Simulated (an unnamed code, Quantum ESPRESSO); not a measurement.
# TiOs in the Bh ordering: electron–phonon coupling with Quantum ESPRESSO, part 3 of 4

Each step names its level of theory.

So far, highest frequency, solved or plainly interpolated (cm⁻¹): step 4 (phonons and couplings with ph.x: Gaussian smearing of 0.2 eV) 331. The relaxed cell has a = 2.855, c = 4.083 Å (conventional setting).

The structure was built from a prototype and need not be the compound's stable phase.

### 5. Resistivity: Gaussian smearing of 0.2 eV

A first run on coarse meshes.

This step: DFT LDA, scalar-relativistic, plane waves, PAW (unnamed code).

input.yaml

```yaml
crystal:
  lattice:
    - [2.8553361022, 0.0, 0.0]
    - [-1.4276680511, 2.4727936008, 0.0]
    - [0.0, 0.0, 4.0832153927]
  atoms:
    - { symbol: Os, position: [0.3333333333, 0.6666666667, 0.25] }
    - { symbol: Ti, position: [0.6666666667, 0.3333333333, 0.75] }
kpoints:
  mp_grid: { grid: [6, 6, 4] }
hamiltonian:
  xc: lda
scf:
  occupations: { method: gaussian, width: 0.2 }
output:
  eigenvalues: true
phonons:
  method: dfpt
  qmesh: [2, 2, 2]
  temperatures: { t_max: 1000, t_step: 50 }
  qpath:
    path:
      - [[0.0, 0.0, 0.0], [0.5, 0.0, 0.0], [0.33333333, 0.33333333, 0.0], [0.0, 0.0, 0.0], [0.0, 0.0, 0.5], [0.5, 0.0, 0.5], [0.33333333, 0.33333333, 0.5], [0.0, 0.0, 0.5]]
      - [[0.5, 0.0, 0.5], [0.5, 0.0, 0.0]]
      - [[0.33333333, 0.33333333, 0.5], [0.33333333, 0.33333333, 0.0]]
    npoints: 10
  electrical_resistivity:
    mesh: [12, 12, 8]
    temperatures: [20.0, 50.0, 77.0, 100.0, 150.0, 200.0, 300.0, 400.0, 600.0, 800.0]
  electron_occupations: "off"
```

The run is started by

```bash
$ dft run input.yaml --threads 4 --pin off --max-ram 8192MiB --backend cpu --events-out ev --progress --plain --runs-dir out
```

Output:

```text
[the first part of the log is left out]
  E_hartree    = 663.990070
  E_xc         = -363.627926
  E_vxc        = -408.005020  (∫ρ·V_xc dr)
  E_paw        = -9747.275128  (= ΣΔE_a)
  E_vpaw       = -388.439611  (= ΣTr[D̂ρ^β])
  E_aug_tail   = 0.000024  (compensation charges beyond the density's cutoff)
  E_ewald      = -3374.116287
  E_core_change = 0.688684  (= ΣΔE_core)
  E_smearing   = -0.022680  (= −TS)
  E_closure    = 0.000000  (closes the sum)
  Σ components = -13569.141354   (vs F -13569.141354, Δ=0.00e0)
--- Band table (eV; the first three rows and the last of 21) ---
  k-point 0: bands = ["-65.4915", "-35.6996", "-24.8219", "-24.7265", "-24.7265", "-12.2539", "-11.9648", "-11.9648", "11.5834", "15.0401", "18.1417", "18.1417", "19.7907", "19.7907", "21.0466", "21.2223", "21.2223", "22.5515"]
  k-point 1: bands = ["-65.4914", "-35.7037", "-24.8042", "-24.7261", "-24.7261", "-12.2999", "-11.9662", "-11.9662", "12.1911", "15.3763", "17.9234", "17.9234", "19.5472", "19.5472", "20.0531", "21.2687", "21.7964", "21.7964"]
  k-point 2: bands = ["-65.4914", "-35.7077", "-24.7864", "-24.7257", "-24.7257", "-12.3458", "-11.9675", "-11.9675", "12.9734", "15.9242", "17.7990", "17.7990", "18.3268", "19.1924", "19.1924", "20.6722", "22.8915", "22.8915"]
  k-point 20: bands = ["-65.4546", "-35.5760", "-25.0820", "-25.0680", "-24.7373", "-12.4203", "-12.3909", "-12.1819", "16.6842", "16.8105", "17.0514", "17.2139", "17.6276", "19.9654", "21.1437", "21.5313", "22.3987", "23.6114"]
--- Phonons (Γ-DFPT): 4 representative perturbations + reference (Σ response iterations 16) ---
  ASR residual: 1.272e-5 → 0.000e0 eV/Å²; symmetrization residual: 5.373e-8 eV/Å²
  ASR residual per site (eV/Å²): 1.06e-5 1.27e-5
  Γ frequencies (cm⁻¹): 0.00 0.00 0.00 153.23 153.23 249.72
--- Phonons (arbitrary-q DFPT): 4 irreducible q on the 2×2×2 mesh ---
  q = [0.0000, 0.0000, 0.0000] (star 1, of the zone-centre solve; hermiticity 1.23e-8, symmetrization 5.92e-13): -0.00 0.00 0.00 153.23 153.23 249.72
  q = [0.0000, 0.0000, -0.5000] (star 1, 4 solved perturbations in 120 linear systems a pass and spin channel, the states on 39 of 144 k-point pairs; hermiticity 1.07e-13, symmetrization 7.38e-13): -48.79 -48.79 37.98 37.98 129.12 293.18
  q = [0.0000, -0.5000, 0.0000] (star 3, 6 solved perturbations on 39 of 144 k-point pairs; hermiticity 1.92e-4, symmetrization 9.12e-6): 82.92 107.53 107.96 170.05 175.72 317.00
  q = [0.0000, -0.5000, -0.5000] (star 3, 6 solved perturbations on 39 of 144 k-point pairs; hermiticity 3.90e-5, symmetrization 1.48e-5): -37.46 97.56 116.08 173.97 181.40 303.57
  sum rule: each row above includes the acoustic sum rule's correction from the zone centre's row sums; it moved no ω² by more than (0.27 cm⁻¹)²
  mesh force constants: q→R imaginary residual 6.81e-18; ASR residual 1.272e-5 → 0.000e0 eV/Å²; symmetrization residual 3.553e-15 eV/Å²
  interpolated dispersion: 93 rows × 6 modes
  density of states and harmonic sums: on the 26×26×16 q-mesh, interpolated from the force constants of a 2×2×2 supercell (no non-analytic term)
  largest difference from the sums on the solved wave vectors: F 1.75e-1 eV, S 2.48e-4 and C_V 7.24e-5 eV/K
  zero-point energy: 0.054091 eV/cell   skipped modes (ω ≤ 0): 133, of them read as no rigid motion or as one in doubt: 130 (1.600e-1 modes/cell left out, lowest -75.32 cm⁻¹)   left out of the sums: 2.67e-2 of the cell's modes: C_V's classical limit lies that fraction below 3 k_B per atom; for a crystal, a wire or a layer, F and S can be off by more, and a phonons.interpolated_qmesh denser along its periods is the remedy for the sampling
Error: electrical resistivity: the mode of lowest frequency at the wavevector [0.3333, 0.3333, -0.5000] is imaginary, -75.92 cm⁻¹ (written negative): the force constants describe an unstable lattice; relax the structure, enlarge phonons.supercell (under dfpt, kpoints.mp_grid), or, with a block electrical_resistivity or superconductivity, name a file of force constants under which the crystal is stable (phonons.electron_phonon_force_constants)
The harmonic force constants that this run solved are whole in <dir>
```

The job ended after 11 s (4 threads of Arm Neoverse V2, shared host; peak memory 0.43 GiB).

The run ended with an error.

The program's message: “electrical resistivity: the mode of lowest frequency at the wavevector [0.3333, 0.3333, -0.5000] is imaginary, -75.92 cm⁻¹ (written negative): the force constants describe an unstable lattice; relax t …”

The run stops because a mode is imaginary on the scattering mesh, where no scattering rate is defined; denser k meshes, other smearings and, between solved wavevectors, finer q meshes show whether the instability is real.

### 6. Ground state with pw.x

ph.x needs a tightly converged ground state on the same k mesh; the cell is that of the step before.

This step: DFT LDA, scalar-relativistic, plane waves, GBRV ultrasoft pseudopotentials (Quantum ESPRESSO 7.5).

pw.in

```
&control
   calculation = 'scf'
   prefix = 'x'
   outdir = './tmp'
   pseudo_dir = './pseudo'
   tprnfor = .true.
   tstress = .true.
/
&system
   ibrav = 4
   celldm(1) = 5.39580323
   celldm(3) = 1.43002969
   nat = 2
   ntyp = 2
   ecutwfc = 45.0
   ecutrho = 360.0
   occupations = 'smearing'
   smearing = 'gaussian'
   degauss = 0.01469973
   nbnd = 24
/
&electrons
   conv_thr = 1.0d-11
   mixing_beta = 0.5
/
ATOMIC_SPECIES
 Os    190.2300  Os.upf
 Ti     47.8670  Ti.upf
ATOMIC_POSITIONS crystal
 Os     0.333333333   0.666666667   0.250000000
 Ti     0.666666667   0.333333333   0.750000000
K_POINTS automatic
 12 12 8 0 0 0
```

The mesh is denser.

The run is started by

```bash
$ OMP_NUM_THREADS=1 mpirun -n 4 pw.x -nk 4 -in pw.in > pw.x.log
```

Output:

```text
[banner, memory and clock lines left out]
Program PWSCF v.7.5

     G-vector sticks info

     bravais-lattice index     =            4
     lattice parameter (alat)  =       5.3958  a.u.
     unit-cell volume          =     194.5557 (a.u.)^3
     number of atoms/cell      =            2
     number of atomic types    =            2
     number of electrons       =        28.00
     number of Kohn-Sham states=           24
     kinetic-energy cutoff     =      45.0000  Ry
     charge density cutoff     =     360.0000  Ry
     scf convergence threshold =      1.0E-11
     mixing beta               =       0.5000
     number of iterations used =            8  plain     mixing
     Exchange-correlation=  SLA  PZ   NOGX NOGC
                           (   1   1   0   0   0   0   0)

     celldm(1)=   5.395803  celldm(2)=   0.000000  celldm(3)=   1.430030
     celldm(4)=   0.000000  celldm(5)=   0.000000  celldm(6)=   0.000000

     crystal axes: (cart. coord. in units of alat)
               a(1) = (   1.000000   0.000000   0.000000 )
               a(2) = (  -0.500000   0.866025   0.000000 )
               a(3) = (   0.000000   0.000000   1.430030 )

     reciprocal axes: (cart. coord. in units 2 pi/alat)
               b(1) = (  1.000000  0.577350 -0.000000 )
               b(2) = (  0.000000  1.154701  0.000000 )
               b(3) = (  0.000000 -0.000000  0.699286 )

     PseudoPot. # 1 for Os read from file:
     ./pseudo/Os.upf
     Pseudo is Ultrasoft + core correction, Zval = 16.0
     Using radial grid of  983 points,  8 beta functions with:
                l(1) =   0
                l(2) =   0
                l(3) =   1
                l(4) =   1
                l(5) =   2
                l(6) =   2
                l(7) =   3
                l(8) =   3
     Q(r) pseudized with  8 coefficients,  rinner =    1.150   1.150   1.150
                                                       1.150   1.150   1.150
                                                       1.150

     PseudoPot. # 2 for Ti read from file:
     ./pseudo/Ti.upf
     Pseudo is Ultrasoft + core correction, Zval = 12.0
     Using radial grid of  851 points,  6 beta functions with:
                l(1) =   0
                l(2) =   0
                l(3) =   1
                l(4) =   1
                l(5) =   2
                l(6) =   2
     Q(r) pseudized with  6 coefficients,  rinner =    1.000   1.000   1.000
                                                       1.000   1.000

     atomic species   valence    mass     pseudopotential
     Os               16.00   190.23000     Os( 1.00)
     Ti               12.00    47.86700     Ti( 1.00)

     12 Sym. Ops. (no inversion) found ( 6 have fractional translation)

   Cartesian axes

     site n.     atom                  positions (alat units)
         1        Os     tau(   1) = (  -0.0000000   0.5773503   0.3575074  )
         2        Ti     tau(   2) = (   0.5000000   0.2886751   1.0725223  )

     number of k points=    95  Gaussian smearing, width (Ry)=  0.0147
                       cart. coord. in units 2pi/alat
        k(    1) = (   0.0000000   0.0000000   0.0000000), wk =   0.0017361
        k(    2) = (   0.0000000   0.0000000   0.0874108), wk =   0.0034722
        k(    3) = (   0.0000000   0.0000000   0.1748215), wk =   0.0034722
        k(    4) = (   0.0000000   0.0000000   0.2622323), wk =   0.0034722
        k(    5) = (   0.0000000   0.0000000  -0.3496431), wk =   0.0017361
        k(    6) = (   0.0000000   0.0962250   0.0000000), wk =   0.0104167
        k(    7) = (   0.0000000   0.0962250   0.0874108), wk =   0.0208333
        k(    8) = (   0.0000000   0.0962250   0.1748215), wk =   0.0208333
        k(    9) = (   0.0000000   0.0962250   0.2622323), wk =   0.0208333
        k(   10) = (   0.0000000   0.0962250  -0.3496431), wk =   0.0104167
        k(   11) = (   0.0000000   0.1924501   0.0000000), wk =   0.0104167
        k(   12) = (   0.0000000   0.1924501   0.0874108), wk =   0.0208333
        k(   13) = (   0.0000000   0.1924501   0.1748215), wk =   0.0208333
        k(   14) = (   0.0000000   0.1924501   0.2622323), wk =   0.0208333
        k(   15) = (   0.0000000   0.1924501  -0.3496431), wk =   0.0104167
        k(   16) = (   0.0000000   0.2886751   0.0000000), wk =   0.0104167
[...]
k(   88) = (   0.2500000   0.5292377   0.1748215), wk =   0.0416667
        k(   89) = (   0.2500000   0.5292377   0.2622323), wk =   0.0416667
        k(   90) = (   0.2500000   0.5292377  -0.3496431), wk =   0.0208333
        k(   91) = (   0.3333333   0.5773503   0.0000000), wk =   0.0034722
        k(   92) = (   0.3333333   0.5773503   0.0874108), wk =   0.0069444
        k(   93) = (   0.3333333   0.5773503   0.1748215), wk =   0.0069444
        k(   94) = (   0.3333333   0.5773503   0.2622323), wk =   0.0069444
        k(   95) = (   0.3333333   0.5773503  -0.3496431), wk =   0.0034722

     Dense  grid:    22487 G-vectors     FFT dimensions: (  36,  36,  48)

     Smooth grid:     7929 G-vectors     FFT dimensions: (  24,  24,  36)

     Check: negative core charge=   -0.000008

     Initial potential from superposition of free atoms

     starting charge      26.4999, renormalised to      28.0000

     negative rho (up, down):  1.689E-01 0.000E+00
     Starting wfcs are   23 randomized atomic wfcs +    1 random wfcs

     Self-consistent Calculation

     iteration #  1     ecut=    45.00 Ry     beta= 0.50
     Davidson diagonalization with overlap
     ethr =  1.00E-02,  avg # of iterations =  4.7

     negative rho (up, down):  1.789E-01 0.000E+00

     total energy              =    -315.69703934 Ry
     estimated scf accuracy    <       4.21521041 Ry

     iteration #  2     ecut=    45.00 Ry     beta= 0.50
     Davidson diagonalization with overlap
     ethr =  1.00E-02,  avg # of iterations =  2.2

     negative rho (up, down):  1.641E-01 0.000E+00

     total energy              =    -317.47329319 Ry
     estimated scf accuracy    <      11.70674791 Ry

     iteration #  3     ecut=    45.00 Ry     beta= 0.50
     Davidson diagonalization with overlap
     ethr =  1.00E-02,  avg # of iterations =  2.0

     negative rho (up, down):  1.642E-01 0.000E+00

     total energy              =    -318.21154673 Ry
     estimated scf accuracy    <       1.14428428 Ry

     iteration #  4     ecut=    45.00 Ry     beta= 0.50
     Davidson diagonalization with overlap
     ethr =  4.09E-03,  avg # of iterations =  1.0

     negative rho (up, down):  1.670E-01 0.000E+00

[...]
Davidson diagonalization with overlap
     ethr =  1.37E-11,  avg # of iterations =  1.9

     negative rho (up, down):  1.592E-01 0.000E+00

     total energy              =    -318.04765460 Ry
     estimated scf accuracy    <          6.6E-10 Ry

     iteration # 19     ecut=    45.00 Ry     beta= 0.50
     Davidson diagonalization with overlap
     ethr =  2.34E-12,  avg # of iterations =  1.7

     negative rho (up, down):  1.592E-01 0.000E+00

     total energy              =    -318.04765460 Ry
     estimated scf accuracy    <          1.0E-10 Ry

     iteration # 20     ecut=    45.00 Ry     beta= 0.50
     Davidson diagonalization with overlap
     ethr =  3.71E-13,  avg # of iterations =  2.0

     negative rho (up, down):  1.592E-01 0.000E+00

     End of self-consistent calculation

          k = 0.0000 0.0000 0.0000 (   977 PWs)   bands (ev):

   -65.3593 -35.5265 -24.6618 -24.5197 -24.5197 -12.0768 -11.7901 -11.7901
    11.8049  15.2436  18.4040  18.4040  20.0082  20.0082  21.2405  21.3996
    21.3996  22.7531  23.8247  23.8247  31.6473  34.5050  39.1290  39.4850

          k = 0.0000 0.0000 0.0874 (   983 PWs)   bands (ev):

   -65.3593 -35.5277 -24.6567 -24.5196 -24.5196 -12.0902 -11.7905 -11.7905
    11.9717  15.3312  18.3241  18.3241  19.9656  19.9656  21.0362  21.5267
    21.5267  22.2546  23.9078  23.9078  32.4425  34.2347  38.0767  40.5153

          k = 0.0000 0.0000 0.1748 (   982 PWs)   bands (ev):

   -65.3593 -35.5306 -24.6442 -24.5193 -24.5193 -12.1224 -11.7915 -11.7915
    12.4185  15.5729  18.1804  18.1804  19.7606  19.7606  20.2479  21.4666
    21.9822  21.9822  24.0057  24.0057  33.8449  34.3185  36.7641  39.8986

          k = 0.0000 0.0000 0.2622 (   988 PWs)   bands (ev):

   -65.3592 -35.5335 -24.6317 -24.5190 -24.5190 -12.1545 -11.7925 -11.7925
    12.9538  15.8992  18.0847  18.0847  19.1052  19.5074  19.5074  21.0223
    22.6373  22.6373  23.8913  23.8913  33.7866  35.2378  37.0294  39.7134

          k = 0.0000 0.0000-0.3496 (  1000 PWs)   bands (ev):

   -65.3592 -35.5347 -24.6266 -24.5189 -24.5189 -12.1678 -11.7929 -11.7929
    13.2143  16.0985  18.0563  18.0563  18.5319  19.3980  19.3980  20.8661
    23.0901  23.0901  23.6510  23.6510  33.9739  34.6974  38.7009  39.8552

          k = 0.0000 0.0962 0.0000 (   984 PWs)   bands (ev):

   -65.3572 -35.5194 -24.6562 -24.5529 -24.5279 -12.0744 -11.8357 -11.7999
[...]
k = 0.0000 0.0962 0.0874 (   981 PWs)   bands (ev):

[...]
k = 0.0000 0.0962 0.1748 (   988 PWs)   bands (ev):

[...]
k = 0.0000 0.0962 0.2622 (   998 PWs)   bands (ev):

[...]
k = 0.0000 0.0962-0.3496 (  1006 PWs)   bands (ev):

[...]
k = 0.0000 0.1925 0.0000 (   990 PWs)   bands (ev):

[...]
k = 0.0000 0.1925 0.0874 (   983 PWs)   bands (ev):

[...]
k = 0.0000 0.1925 0.1748 (   991 PWs)   bands (ev):

[...]
k = 0.0000 0.1925 0.2622 (  1002 PWs)   bands (ev):

[...]
k = 0.0000 0.1925-0.3496 (   996 PWs)   bands (ev):

[...]
k = 0.0000 0.2887 0.0000 (   994 PWs)   bands (ev):

[...]
k = 0.0000 0.2887 0.0874 (   991 PWs)   bands (ev):

[...]
k = 0.0000 0.2887 0.1748 (   988 PWs)   bands (ev):

[...]
k = 0.0000 0.2887 0.2622 (   990 PWs)   bands (ev):

[...]
k = 0.0000 0.2887-0.3496 (  1000 PWs)   bands (ev):

[...]
k = 0.0000 0.3849-0.3496 (   998 PWs)   bands (ev):

[...]
k = 0.0000 0.4811-0.3496 (   994 PWs)   bands (ev):

[...]
k = 0.0000-0.5774 0.0000 (  1000 PWs)   bands (ev):

[...]
k = 0.0000-0.5774 0.0874 (   998 PWs)   bands (ev):

[...]
k = 0.0000-0.5774 0.1748 (   998 PWs)   bands (ev):

[...]
k = 0.0000-0.5774 0.2622 (   998 PWs)   bands (ev):

[...]
k = 0.0000-0.5774-0.3496 (   984 PWs)   bands (ev):

[...]
k = 0.0833 0.1443-0.3496 (  1004 PWs)   bands (ev):

[...]
k = 0.0833 0.2406-0.3496 (   994 PWs)   bands (ev):

[...]
k = 0.0833 0.3368-0.3496 (   992 PWs)   bands (ev):

[...]
k = 0.0833 0.4330-0.3496 (   992 PWs)   bands (ev):

[...]
k = 0.0833 0.5292-0.3496 (   990 PWs)   bands (ev):

[...]
k = 0.1667 0.2887-0.3496 (   988 PWs)   bands (ev):

[...]
k = 0.1667 0.3849-0.3496 (   990 PWs)   bands (ev):

[...]
k = 0.1667 0.4811-0.3496 (   990 PWs)   bands (ev):

[...]
k = 0.1667 0.5774-0.3496 (   992 PWs)   bands (ev):

[...]
k = 0.2500 0.4330-0.3496 (   982 PWs)   bands (ev):

[...]
k = 0.2500 0.5292 0.0000 (   986 PWs)   bands (ev):

[...]
k = 0.2500 0.5292 0.0874 (   989 PWs)   bands (ev):

[...]
k = 0.2500 0.5292 0.1748 (   988 PWs)   bands (ev):

[...]
k = 0.2500 0.5292 0.2622 (   989 PWs)   bands (ev):

[...]
k = 0.2500 0.5292-0.3496 (   984 PWs)   bands (ev):

[...]
k = 0.3333 0.5774 0.0000 (   990 PWs)   bands (ev):

[...]
k = 0.3333 0.5774 0.0874 (   978 PWs)   bands (ev):

[...]
k = 0.3333 0.5774 0.1748 (   990 PWs)   bands (ev):

[...]
16.4820  16.8170  17.1525  17.2316  18.0667  20.3816  21.4434  23.0940
    23.1315  23.9317  26.5597  28.1279  28.8581  31.6307  32.4606  34.6737

          k = 0.3333 0.5774 0.2622 (   984 PWs)   bands (ev):

   -65.3228 -35.4032 -24.8713 -24.8599 -24.5761 -12.2437 -12.2226 -12.0089
    16.8342  16.8825  17.2914  17.3271  17.9347  20.1992  21.3234  22.1635
    22.7776  23.8438  27.5222  28.5885  29.9401  30.2017  31.7190  33.9897

          k = 0.3333 0.5774-0.3496 (   996 PWs)   bands (ev):

   -65.3228 -35.4028 -24.8735 -24.8596 -24.5780 -12.2461 -12.2170 -12.0045
    16.9073  17.0275  17.2893  17.4035  17.8866  20.1369  21.3500  21.7176
    22.6193  23.7985  28.2660  28.8072  29.3299  30.8671  30.9202  33.7269

     the Fermi energy is    20.5875 ev

!    total energy              =    -318.04765460 Ry
     estimated scf accuracy    <          7.2E-12 Ry
     smearing contrib. (-TS)   =      -0.00269294 Ry
     internal energy E=F+TS    =    -318.04496166 Ry

     The total energy is F=E-TS. E is the sum of the following terms:
     one-electron contribution =     -61.36042690 Ry
     hartree contribution      =      46.60516453 Ry
     xc contribution           =     -55.29672663 Ry
     ewald contribution        =    -247.99297266 Ry

     convergence has been achieved in  20 iterations

     negative rho (up, down):  1.592E-01 0.000E+00

     Forces acting on atoms (cartesian axes, Ry/au):

     atom    1 type  1   force =     0.00000000    0.00000000    0.00000000
     atom    2 type  2   force =     0.00000000    0.00000000    0.00000000

     Total force =     0.000000     Total SCF correction =     0.000000

     Computing stress (Cartesian axis) and pressure

     negative rho (up, down):  1.592E-01 0.000E+00
          total   stress  (Ry/bohr**3)                   (kbar)     P=        0.38
  -0.00001276  -0.00000000  -0.00000000           -1.88       -0.00       -0.00
  -0.00000000  -0.00001276  -0.00000000           -0.00       -1.88       -0.00
   0.00000000   0.00000000   0.00003327            0.00        0.00        4.89

     XML data file, charge density, pseudopotentials, collected wavefunctions
```

This step gave:

| Item | Value |
| --- | --- |
| pressure | 0.03767 GPa |

With these potentials, mesh and smearing the cell is at 0.038 GPa.

(Continued in part 4 of 4.)

[Logs are printed without paths, hosts, clocks, repeated set-up lines and the standing remarks that a program may print on its own settings, such as how far it seeks lower states.]

[Hosts, paths, dates, database ids (printed as entryN), source tags and the programs' standing remarks are cut or masked in the printed files.]
